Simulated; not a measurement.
# AlGaAs2: gaps of superlattices, part 3 of 4

Wanted: a short ladder of methods on each member of a series (AlGaAs2; superlattices).

PBEsol, HSE06 and G0W0, plane waves, PAW. Known limits of the many-body steps: not at the basis limit; no spin-orbit coupling; coarse k mesh.

So far. Step 9 (AlGaAs2, (GaAs)2(AlAs)2 along [001]: PBEsol+SOC): The gap stands −0.10 eV against PBEsol. Step 10 (AlGaAs2, (GaAs)3(AlAs)3 along [001]: PBEsol): The gap is direct, at Γ.

The structure was built from a prototype and need not be the compound's stable phase.

### Step 11. AlGaAs2, (GaAs)3(AlAs)3 along [001]: G0W0

This step: G0W0 on PBEsol, plane waves, PAW.

Contents of input.yaml:

```yaml
crystal:
  lattice:
    - [4.0119392945, 0.0, 0.0]
    - [0.0, 4.0119825567, 0.0]
    - [0.0, 0.0, 16.9639990008]
  atoms:
    - { symbol: Ga, position: [0.0, 0.0, 0.041883131] }
    - { symbol: As, position: [0.5, 0.0, 0.1250030985] }
    - { symbol: Ga, position: [0.5, 0.5, 0.2080747316] }
    - { symbol: As, position: [0.0, 0.5, 0.2911462969] }
    - { symbol: Ga, position: [0.0, 0.0, 0.3742615825] }
    - { symbol: As, position: [0.5, 0.0, 0.4576570677] }
    - { symbol: Al, position: [0.5, 0.5, 0.5409535735] }
    - { symbol: As, position: [0.0, 0.5, 0.6244927567] }
    - { symbol: Al, position: [0.0, 0.0, 0.7080706728] }
    - { symbol: As, position: [0.5, 0.0, 0.7916495587] }
    - { symbol: Al, position: [0.5, 0.5, 0.8751865784] }
    - { symbol: As, position: [0.0, 0.5, 0.958483386] }
kpoints:
  mp_grid: { grid: [4, 4, 2] }
hamiltonian:
  xc: pbesol
  pseudopotentials: { kind: paw, paw: { folder: "./paw" } }
scf:
  occupations: { method: fixed }
gw:
  n_empty_bands: 815
  ecut_chi: 120.0
  qp_bands: [v4, c4]
  qp_kpoints: band_edges
  screening: { model: contour_deformation }
```

Started as:

```bash
$ dft run input.yaml --threads 3 --pin off --max-ram 92160MiB --backend cuda --events-out ev --progress --plain --runs-dir out --devices 1 --max-vram 13GiB
```

Numbers of over 12 decimals in the logs are rounded to 6 here.

Log:

```text
[...]
GPUs: using 1 of 1 available (devices: 1).
[...]
GPU FFT provider: cuFFT
GPU libraries: cuBLAS 13.8.2, cuFFT 12.4.0, cuSOLVER 12.3.4
Crystal: 12 atoms, lattice volume = 273.050 Å³
Basis set: ecut = 420 eV, 5297 PW (Γ)
Bands: 83, of which v1, the nominal top of the filled ones, is band 69 counted from 1 (68 counted from 0)
Symmetry: 4 space group operations
[...]
k-points: 18 of 32
[...]
0    73      8.5925    -7.1103    -3.8167   -11.0484  0.7809     8.7142     8.7139  root
[...]
17    70      8.5463    -6.0346    -3.7488    -9.8751  0.7798     8.6381     8.6379  root
    17    71      8.5463    -6.0346    -3.7488    -9.8751  0.7798     8.6381     8.6379  root
    17    72      8.8731    -6.8300    -3.7732   -10.6813  0.7827     8.9512     8.9511  root
    17    73      8.8731    -6.8300    -3.7732   -10.6813  0.7827     8.9512     8.9511  root
[key lines of the parts left out:]
SCF converged after 10 iterations
Free energy (F): -41685.656359 eV
Fermi energy:    6.875948 eV
```

Elapsed: 2.6 min, on 1 × NVIDIA H100 80GB HBM3 (shared by 6 runs) with 3 threads of AMD EPYC 7R13 (Zen 3), shared host; peak memory 4.5 GiB.

This step gave:

* bands summed: 884
* RPA ε∞ on this mesh (eigenvalues): 13.67, 17.67, 17.67
* plane waves in the screening matrix: 803
* G0W0 gap on the mesh: 1.801 eV
* k of the valence top: 0, 0, 0
* k of the conduction bottom: 0, 0, -0.5
* starting gap on the mesh: 1.061 eV
* least direct G0W0 gap on the computed points: 1.815 eV

The gap on the mesh goes from 1.06 eV to 1.80 eV, a correction of +0.74 eV, though a band edge has moved to another state.

### Step 12. AlGaAs2, (GaAs)3(AlAs)3 along [001]: HSE06

This step: DFT, HSE06, plane waves, PAW.

Changes to input.yaml since step 11:

```diff
@@ -20,4 +20,15 @@
   mp_grid: { grid: [4, 4, 2] }
+  band_path:
+    path:
+      - [0.0, 0.0, 0.0]
+      - [0.5, 0.0, 0.0]
+      - [0.5, 0.5, 0.0]
+      - [0.0, 0.5, 0.0]
+      - [0.0, 0.0, 0.5]
+      - [0.5, 0.0, 0.5]
+      - [0.5, 0.5, 0.5]
+      - [0.0, 0.5, 0.5]
+    npoints: 1
 hamiltonian:
-  xc: pbesol
+  xc: hse06
   pseudopotentials: { kind: paw, paw: { folder: "./paw" } }
@@ -25,7 +36,4 @@
   occupations: { method: fixed }
-gw:
-  n_empty_bands: 815
-  ecut_chi: 120.0
-  qp_bands: [v4, c4]
-  qp_kpoints: band_edges
-  screening: { model: contour_deformation }
+  n_extra_bands: 8
+output:
+  eigenvalues: true
```

Log:

```text
[...]
GPUs: using 1 of 1 available (devices: 1).
[...]
GPU FFT provider: cuFFT
GPU libraries: cuBLAS 13.8.2, cuFFT 12.4.0, cuSOLVER 12.3.4
Crystal: 12 atoms, lattice volume = 273.050 Å³
Basis set: ecut = 420 eV, 5297 PW (Γ)
Bands: 77, of which v1, the nominal top of the filled ones, is band 69 counted from 1 (68 counted from 0)
Symmetry: 4 space group operations
[...]
k-points: 18 of 32
[...]
E sigma→0 (E₀):  -42113.622316 eV
Fermi energy:    6.563872 eV
[...]
--- Band table (eV; the first three rows and the last of 18) ---
  k-point 0: bands = [... 65 lower, 5.5694, 6.5496, 6.5496, 6.5639, 8.5487, 8.5823, 8.9530, 9.0314, ... 4 higher]
  k-point 1: bands = [... 65 lower, 6.0735, 6.0736, 6.3685, 6.3686, 8.5243, 8.8419, 9.2577, 9.3010, ... 4 higher]
  k-point 2: bands = [... 65 lower, 5.6644, 5.8328, 5.8503, 6.3075, 9.2571, 9.3227, 9.3525, 9.8154, ... 4 higher]
  k-point 17: bands = [... 65 lower, 3.7121, 3.7122, 3.7240, 3.7241, 8.9785, 8.9785, 9.3028, 9.3028, ... 4 higher]
[key lines of the parts left out:]
Free energy (F): -42113.622316 eV
```

The job ended after 88 s (1 × NVIDIA H100 80GB HBM3 (shared by 6 runs) with 3 threads; peak memory 1.8 GiB).

Numbers from this step:

```yaml
gap: 1.960 eV
valence_top_at: Γ
conduction_bottom_at: Z
least_direct_gap: 1.985 eV
```

The gap stands +0.89 eV against PBEsol, and the conduction bottom moves to (0.000, 0.000, 0.500).

### Step 13. AlGaAs2, (GaAs)3(AlAs)3 along [001]: PBEsol+SOC

This step: DFT, PBEsol with spin-orbit coupling, plane waves, PAW.

Changes to input.yaml since step 12:

```diff
@@ -19,3 +19,3 @@
 kpoints:
-  mp_grid: { grid: [4, 4, 2] }
+  mp_grid: { grid: [6, 6, 2] }
   band_path:
@@ -32,8 +32,13 @@
 hamiltonian:
-  xc: hse06
-  pseudopotentials: { kind: paw, paw: { folder: "./paw" } }
+  xc: pbesol
+  pseudopotentials: { kind: paw_fr, paw: { folder: "./paw" } }
 scf:
-  occupations: { method: fixed }
-  n_extra_bands: 8
+  occupations: { method: fermi_dirac, width: 0.02 }
+  n_extra_bands: 16
+magnetization:
+  noncollinear: true
+  spin_orbit: true
 output:
   eigenvalues: true
+  forces: true
+  stress: true
```

Log:

```text
[...]
GPUs: using 1 of 1 available (devices: 1).
[...]
GPU FFT provider: cuFFT
GPU libraries: cuBLAS 13.8.2, cuFFT 12.4.0, cuSOLVER 12.3.4
Crystal: 12 atoms, lattice volume = 273.050 Å³
Basis set: ecut = 420 eV, 5297 PW (Γ), exchange–correlation on 54×54×240 points (8 copies of the dense FFT grid, shifted against one another)
[...]
k-point 0: bands = [... 134 lower, 6.9566, 6.9566, 6.9648, 6.9648, 7.9304, 7.9304, 8.1203, 8.1203, ... 12 higher]
  k-point 1: bands = [... 134 lower, 6.6065, 6.6065, 6.7785, 6.7785, 8.0881, 8.0881, 8.4111, 8.4111, ... 12 higher]
  k-point 2: bands = [... 134 lower, 6.2931, 6.3129, 6.7866, 6.7907, 8.5431, 8.5510, 8.9427, 8.9533, ... 12 higher]
  k-point 31: bands = [... 134 lower, 4.2586, 4.2586, 4.2774, 4.2774, 8.5438, 8.5438, 8.5457, 8.5457, ... 12 higher]
[key lines of the parts left out:]
SCF converged after 10 iterations
Magnetization: |M| = 0.0000 μB,  M = (+0.0000, +0.0000, +0.0000) μB
Free energy (F): -41686.864091 eV
Fermi energy:    7.452653 eV
P = ⅓ Tr σ = -0.0096 GPa (-0.096 kbar)
```

Elapsed: 30 s, on 1 × NVIDIA H100 80GB HBM3 (shared by 6 runs) with 3 threads; peak memory 1.3 GiB.

Numbers from this step:

| Item | Value |
| --- | --- |
| pressure | -0.009621 GPa |
| gap | 0.9656 eV |
| valence top at | Γ |
| conduction bottom at | Γ |
| least direct gap | 0.9656 eV |

The gap stands −0.10 eV against PBEsol.

### Step 14. AlGaAs2, (GaAs)4(AlAs)4 along [001]: PBEsol

This step: DFT, PBEsol, plane waves, PAW.

Contents of input.yaml:

```yaml
crystal:
  lattice:
    - [4.0120568347, 0.0, 0.0]
    - [0.0, 4.0120657245, 0.0]
    - [0.0, 0.0, 22.6169602797]
  atoms:
    - { symbol: Ga, position: [0.0, 0.0, 0.0315181048] }
    - { symbol: As, position: [0.5, 0.0, 0.0938475488] }
    - { symbol: Ga, position: [0.5, 0.5, 0.1561486765] }
    - { symbol: As, position: [0.0, 0.5, 0.2184741997] }
    - { symbol: Ga, position: [0.0, 0.0, 0.2807996335] }
    - { symbol: As, position: [0.5, 0.0, 0.3431016581] }
    - { symbol: Ga, position: [0.5, 0.5, 0.4054318278] }
    - { symbol: As, position: [0.0, 0.5, 0.4679745625] }
    - { symbol: Al, position: [0.0, 0.0, 0.530448847] }
    - { symbol: As, position: [0.5, 0.0, 0.5931129802] }
    - { symbol: Al, position: [0.5, 0.5, 0.6557939602] }
    - { symbol: As, position: [0.0, 0.5, 0.718476722] }
    - { symbol: Al, position: [0.0, 0.0, 0.7811591182] }
    - { symbol: As, position: [0.5, 0.0, 0.8438399161] }
    - { symbol: Al, position: [0.5, 0.5, 0.906503132] }
    - { symbol: As, position: [0.0, 0.5, 0.9689765207] }
kpoints:
  mp_grid: { grid: [6, 6, 2] }
  band_path:
    path:
      - [[0.0, 0.0, 0.0], [0.5, 0.0, 0.0], [0.5, 0.5, 0.0], [0.0, 0.5, 0.0], [0.0, 0.0, 0.0], [0.0, 0.0, 0.5], [0.5, 0.0, 0.5], [0.5, 0.5, 0.5], [0.0, 0.5, 0.5], [0.0, 0.0, 0.5]]
      - [[0.5, 0.0, 0.0], [0.5, 0.0, 0.5]]
      - [[0.0, 0.5, 0.0], [0.0, 0.5, 0.5]]
      - [[0.5, 0.5, 0.0], [0.5, 0.5, 0.5]]
    npoints: 10
hamiltonian:
  xc: pbesol
  pseudopotentials: { kind: paw, paw: { folder: "./paw" } }
scf:
  occupations: { method: fermi_dirac, width: 0.02 }
  n_extra_bands: 9
output:
  eigenvalues: true
  forces: true
  stress: true
  write_density: true
  write_potential: true
  elf: true
  volumetric_format: npy
```

Log:

```text
[...]
k-point 0: bands = [... 88 lower, 6.2671, 6.8589, 6.8844, 6.8844, 7.9054, 8.0916, 8.3488, 8.4784, ... 5 higher]
  k-point 1: bands = [... 88 lower, 6.5354, 6.5354, 6.8123, 6.8123, 8.0623, 8.3073, 8.3867, 8.6209, ... 5 higher]
  k-point 2: bands = [... 88 lower, 6.2806, 6.4385, 6.4927, 6.7938, 8.5285, 8.7970, 8.8764, 8.9189, ... 5 higher]
  k-point 19: bands = [... 88 lower, 4.2831, 4.3024, 4.3074, 4.3199, 8.2955, 8.3523, 8.6267, 8.6567, ... 5 higher]
[key lines of the parts left out:]
SCF converged after 10 iterations
Free energy (F): -55581.219286 eV
Fermi energy:    7.403563 eV
P = ⅓ Tr σ = -0.0002 GPa (-0.002 kbar)
```

It took 22 s on 1 × NVIDIA H100 80GB HBM3 (shared by 6 runs) with 3 threads; peak memory 1.3 GiB.

Numbers from this step:

```
pressure             : -1.94e-4 GPa
gap                  : 1.021 eV
valence top at       : Γ
conduction bottom at : Γ
least direct gap     : 1.021 eV
```

The gap is direct, at Γ.

The cell holds 16 atoms: 4 Ga, 8 As and 4 Al. Its edges and angles: a = 4.012 Å, b = 4.012 Å, c = 22.617 Å, α = 90.0°, β = 90.0°, γ = 90.0°. It derives from GaAs. Regions: GaAs, 8 atoms (4 Ga and 4 As); AlAs, 8 atoms (4 Al and 4 As). The structure's axis is c.

The structure was relaxed with PBEsol.

### Step 15. AlGaAs2, (GaAs)4(AlAs)4 along [001]: G0W0

This step: G0W0 on PBEsol, plane waves, PAW.

input.yaml, the sections that differ from step 14:

```yaml
kpoints:
  mp_grid: { grid: [4, 4, 2] }
scf:
  occupations: { method: fixed }
gw:
  n_empty_bands: 1086
  ecut_chi: 120.0
  qp_bands: [v4, c4]
  qp_kpoints: band_edges
  screening: { model: contour_deformation }
# crystal, hamiltonian: as in step 14
# output: removed
```

Log:

```text
[...]
GPUs: using 1 of 1 available (devices: 1).
[...]
GPU FFT provider: cuFFT
GPU libraries: cuBLAS 13.8.2, cuFFT 12.4.0, cuSOLVER 12.3.4
Crystal: 16 atoms, lattice volume = 364.057 Å³
Basis set: ecut = 420 eV, 7107 PW (Γ)
Bands: 111, of which v1, the nominal top of the filled ones, is band 92 counted from 1 (91 counted from 0)
Symmetry: 8 space group operations
[...]
k-points: 12 of 32
[...]
0    96      8.4880    -7.0338    -3.7928   -10.9373  0.7852     8.5989     8.5986  root
[...]
11    93      8.2936    -5.9212    -3.6742    -9.6892  0.7839     8.3875     8.3873  root
    11    94      8.3506    -5.9525    -3.6835    -9.7290  0.7837     8.4438     8.4436  root
    11    95      8.6350    -6.7384    -3.7042   -10.5193  0.7875     8.7118     8.7117  root
    11    96      8.6642    -6.7085    -3.7114   -10.4971  0.7867     8.7415     8.7414  root
[key lines of the parts left out:]
SCF converged after 11 iterations
Free energy (F): -55580.882996 eV
Fermi energy:    6.902140 eV
```

The job ended after 3.3 min (1 × NVIDIA H100 80GB HBM3 (shared by 6 runs) with 3 threads; peak memory 5.2 GiB; 4.4 min of CPU time).

This step gave:

| Item | Value |
| --- | --- |
| bands summed | 1178 |
| RPA ε∞ on this mesh (eigenvalues) | 12.91, 17.34, 17.34 |
| plane waves in the screening matrix | 1069 |
| G0W0 gap on the mesh | 1.751 eV |
| k of the valence top | 0, 0, 0 |
| k of the conduction bottom | 0, 0, -0.5 |
| starting gap on the mesh | 1.011 eV |
| least direct G0W0 gap on the computed points | 1.816 eV |

The gap on the mesh goes from 1.01 eV to 1.75 eV, a correction of +0.74 eV, though a band edge has moved to another state.

### Step 16. AlGaAs2, (GaAs)4(AlAs)4 along [001]: HSE06

This step: DFT, HSE06, plane waves, PAW.

Changes to input.yaml since step 15:

```diff
@@ -23,5 +23,16 @@
 kpoints:
-  mp_grid: { grid: [4, 4, 2] }
+  mp_grid: { grid: [4, 4, 1] }
+  band_path:
+    path:
+      - [0.0, 0.0, 0.0]
+      - [0.5, 0.0, 0.0]
+      - [0.5, 0.5, 0.0]
+      - [0.0, 0.5, 0.0]
+      - [0.0, 0.0, 0.5]
+      - [0.5, 0.0, 0.5]
+      - [0.5, 0.5, 0.5]
+      - [0.0, 0.5, 0.5]
+    npoints: 1
 hamiltonian:
-  xc: pbesol
+  xc: hse06
   pseudopotentials: { kind: paw, paw: { folder: "./paw" } }
@@ -29,7 +40,4 @@
   occupations: { method: fixed }
-gw:
-  n_empty_bands: 1086
-  ecut_chi: 120.0
-  qp_bands: [v4, c4]
-  qp_kpoints: band_edges
-  screening: { model: contour_deformation }
+  n_extra_bands: 9
+output:
+  eigenvalues: true
```

Log:

```text
[...]
GPUs: using 1 of 1 available (devices: 1).
[...]
GPU FFT provider: cuFFT
GPU libraries: cuBLAS 13.8.2, cuFFT 12.4.0, cuSOLVER 12.3.4
Crystal: 16 atoms, lattice volume = 364.057 Å³
Basis set: ecut = 420 eV, 7107 PW (Γ)
Bands: 101, of which v1, the nominal top of the filled ones, is band 92 counted from 1 (91 counted from 0)
Symmetry: 8 space group operations
[...]
k-points: 6 of 16
[...]
E sigma→0 (E₀):  -56151.482905 eV
Fermi energy:    6.577260 eV
[...]
--- Band table (eV; the first three rows and the last of 6) ---
  k-point 0: bands = [... 88 lower, 5.9221, 6.5747, 6.5773, 6.5773, 8.4709, 8.6104, 8.7896, 8.9218, ... 5 higher]
  k-point 1: bands = [... 88 lower, 5.9119, 5.9448, 5.9626, 6.3328, 9.1952, 9.2617, 9.3448, 9.5920, ... 5 higher]
  k-point 2: bands = [... 88 lower, 5.5009, 5.5052, 5.5066, 5.5084, 8.7742, 8.8002, 9.8093, 9.8210, ... 5 higher]
  k-point 5: bands = [... 88 lower, 3.9165, 3.9200, 3.9234, 3.9234, 8.5535, 8.5828, 9.1771, 9.1771, ... 5 higher]
[key lines of the parts left out:]
Free energy (F): -56151.482905 eV
```

Elapsed: 2.1 min, on 1 × NVIDIA H100 80GB HBM3 (shared by 6 runs) with 3 threads; peak memory 1.9 GiB.

Numbers from this step:

```
gap                  : 1.894 eV
valence top at       : Γ
conduction bottom at : Γ
least direct gap     : 1.894 eV
```

The gap stands +0.87 eV against PBEsol.

### Step 17. AlGaAs2, (GaAs)4(AlAs)4 along [001]: PBEsol+SOC

This step: DFT, PBEsol with spin-orbit coupling, plane waves, PAW.

Changes to input.yaml since step 16:

```diff
@@ -23,3 +23,3 @@
 kpoints:
-  mp_grid: { grid: [4, 4, 1] }
+  mp_grid: { grid: [6, 6, 2] }
   band_path:
@@ -36,8 +36,13 @@
 hamiltonian:
-  xc: hse06
-  pseudopotentials: { kind: paw, paw: { folder: "./paw" } }
+  xc: pbesol
+  pseudopotentials: { kind: paw_fr, paw: { folder: "./paw" } }
 scf:
-  occupations: { method: fixed }
-  n_extra_bands: 9
+  occupations: { method: fermi_dirac, width: 0.02 }
+  n_extra_bands: 18
+magnetization:
+  noncollinear: true
+  spin_orbit: true
 output:
   eigenvalues: true
+  forces: true
+  stress: true
```

Log:

```text
[...]
GPUs: using 1 of 1 available (devices: 1).
[...]
GPU FFT provider: cuFFT
GPU libraries: cuBLAS 13.8.2, cuFFT 12.4.0, cuSOLVER 12.3.4
Crystal: 16 atoms, lattice volume = 364.057 Å³
Basis set: ecut = 420 eV, 7107 PW (Γ), exchange–correlation on 54×54×320 points (8 copies of the dense FFT grid, shifted against one another)
[...]
k-point 0: bands = [... 180 lower, 6.9696, 6.9696, 6.9888, 6.9888, 7.9070, 7.9070, 8.0912, 8.0912, ... 14 higher]
  k-point 1: bands = [... 180 lower, 6.7479, 6.7479, 6.9123, 6.9123, 8.0618, 8.0618, 8.3096, 8.3096, ... 14 higher]
  k-point 2: bands = [... 180 lower, 6.5059, 6.5119, 6.8132, 6.8167, 8.5239, 8.5321, 8.7934, 8.8011, ... 14 higher]
  k-point 19: bands = [... 180 lower, 4.3514, 4.3514, 4.3594, 4.3594, 8.2944, 8.2944, 8.3515, 8.3515, ... 14 higher]
[key lines of the parts left out:]
SCF converged after 10 iterations
Magnetization: |M| = 0.0000 μB,  M = (+0.0000, +0.0000, +0.0000) μB
Free energy (F): -55582.493728 eV
Fermi energy:    7.451311 eV
P = ⅓ Tr σ = -0.0054 GPa (-0.054 kbar)
```

Wall time 32 s (1 × NVIDIA H100 80GB HBM3 (shared by 6 runs) with 3 threads); peak memory 1.5 GiB; 29 s of CPU time.

Numbers from this step:

```yaml
pressure: -0.005388 GPa
gap: 0.9182 eV
valence_top_at: Γ
conduction_bottom_at: Γ
least_direct_gap: 0.9182 eV
```

The gap stands −0.10 eV against PBEsol.

### Step 18. AlGaAs2, (GaAs)6(AlAs)6 along [001]: PBEsol

This step: DFT, PBEsol, plane waves, PAW.

Contents of input.yaml:

```yaml
crystal:
  lattice:
    - [4.0116911607, 0.0, 0.0]
    - [0.0, 4.0117021963, 0.0]
    - [0.0, 0.0, 33.9276930296]
  atoms:
    - { symbol: Ga, position: [0.0, 0.0, 0.0211515738] }
    - { symbol: As, position: [0.5, 0.0, 0.0626994558] }
    - { symbol: Ga, position: [0.5, 0.5, 0.1042317832] }
    - { symbol: As, position: [0.0, 0.5, 0.1457776209] }
    - { symbol: Ga, position: [0.0, 0.0, 0.1873287642] }
    - { symbol: As, position: [0.5, 0.0, 0.2288787693] }
    - { symbol: Ga, position: [0.5, 0.5, 0.2704285989] }
    - { symbol: As, position: [0.0, 0.5, 0.3119798488] }
    - { symbol: Ga, position: [0.0, 0.0, 0.3535255829] }
    - { symbol: As, position: [0.5, 0.0, 0.3950582825] }
    - { symbol: Ga, position: [0.5, 0.5, 0.4366063146] }
    - { symbol: As, position: [0.0, 0.5, 0.4783031048] }
    - { symbol: Al, position: [0.0, 0.0, 0.5199538592] }
    - { symbol: As, position: [0.5, 0.0, 0.561730503] }
    - { symbol: Al, position: [0.5, 0.5, 0.603517882] }
    - { symbol: As, position: [0.0, 0.5, 0.6453092282] }
    - { symbol: Al, position: [0.0, 0.0, 0.6870934764] }
    - { symbol: As, position: [0.5, 0.0, 0.7288794005] }
    - { symbol: Al, position: [0.5, 0.5, 0.7706651838] }
    - { symbol: As, position: [0.0, 0.5, 0.812449601] }
    - { symbol: Al, position: [0.0, 0.0, 0.8542407918] }
    - { symbol: As, position: [0.5, 0.0, 0.8960282068] }
    - { symbol: Al, position: [0.5, 0.5, 0.937804448] }
    - { symbol: As, position: [0.0, 0.5, 0.9794550753] }
kpoints:
  mp_grid: { grid: [6, 6, 2] }
  band_path:
    path:
      - [[0.0, 0.0, 0.0], [0.5, 0.0, 0.0], [0.5, 0.5, 0.0], [0.0, 0.5, 0.0], [0.0, 0.0, 0.0], [0.0, 0.0, 0.5], [0.5, 0.0, 0.5], [0.5, 0.5, 0.5], [0.0, 0.5, 0.5], [0.0, 0.0, 0.5]]
      - [[0.5, 0.0, 0.0], [0.5, 0.0, 0.5]]
      - [[0.0, 0.5, 0.0], [0.0, 0.5, 0.5]]
      - [[0.5, 0.5, 0.0], [0.5, 0.5, 0.5]]
    npoints: 10
hamiltonian:
  xc: pbesol
  pseudopotentials: { kind: paw, paw: { folder: "./paw" } }
scf:
  occupations: { method: fermi_dirac, width: 0.02 }
  n_extra_bands: 12
output:
  eigenvalues: true
  forces: true
  stress: true
  write_density: true
  write_potential: true
  elf: true
  volumetric_format: npy
```

Log:

```text
[...]
GPUs: using 1 of 1 available (devices: 1).
[...]
GPU FFT provider: cuFFT
GPU libraries: cuBLAS 13.8.2, cuFFT 12.4.0, cuSOLVER 12.3.4
Crystal: 24 atoms, lattice volume = 546.022 Å³
Basis set: ecut = 420 eV, 10617 PW (Γ), exchange–correlation on 54×54×480 points (8 copies of the dense FFT grid, shifted against one another)
[...]
k-point 0: bands = [... 134 lower, 6.5772, 6.8766, 6.9365, 6.9365, 7.8783, 8.0275, 8.2145, 8.4131, ... 8 higher]
  k-point 1: bands = [... 134 lower, 6.6553, 6.6701, 6.9244, 6.9244, 8.0140, 8.0419, 8.2485, 8.4228, ... 8 higher]
  k-point 2: bands = [... 134 lower, 6.5444, 6.5565, 6.5989, 6.8417, 8.5051, 8.6784, 8.7587, 8.7711, ... 8 higher]
  k-point 19: bands = [... 134 lower, 4.3629, 4.3669, 4.3742, 4.3794, 8.1337, 8.1621, 8.4571, 8.4593, ... 8 higher]
[key lines of the parts left out:]
SCF converged after 10 iterations
Free energy (F): -83371.839111 eV
Fermi energy:    7.419010 eV
P = ⅓ Tr σ = 0.0083 GPa (0.083 kbar)
```

Elapsed: 40 s, on 1 × NVIDIA H100 80GB HBM3 (shared by 6 runs) with 3 threads; peak memory 1.7 GiB.

This step gave:

| Quantity | Value |
| --- | --- |
| pressure | 0.008308 GPa |
| gap | 0.9418 eV |
| valence top at | Γ |
| conduction bottom at | Γ |
| least direct gap | 0.9418 eV |

The gap is direct, at Γ.

The cell holds 24 atoms: 6 Ga, 12 As and 6 Al. Cell: a = 4.012 Å, b = 4.012 Å, c = 33.928 Å, α = 90.0°, β = 90.0°, γ = 90.0°. It derives from GaAs. Regions: GaAs, 12 atoms (6 Ga and 6 As); AlAs, 12 atoms (6 Al and 6 As). The structure's axis is c.

The structure was relaxed with PBEsol.

[end of part 3 of 4]

[Paths, hosts, dates, memory and timing lines, banners, echoed tables and standing remarks are left out of the program output.]

[Logs are printed without paths, hosts, clocks, repeated set-up lines and the standing remarks that a program may print on its own settings, such as how far it seeks lower states.]

[Runs of the session that timed out or met a known fault of the program may be left out.]

[Cells called generated may have been cut or substituted from an entry of the Crystallography Open Database or the Materials Project.]

[Hosts, paths, dates, database ids (printed as entryN), source tags and the programs' standing remarks are cut or masked in the printed files.]
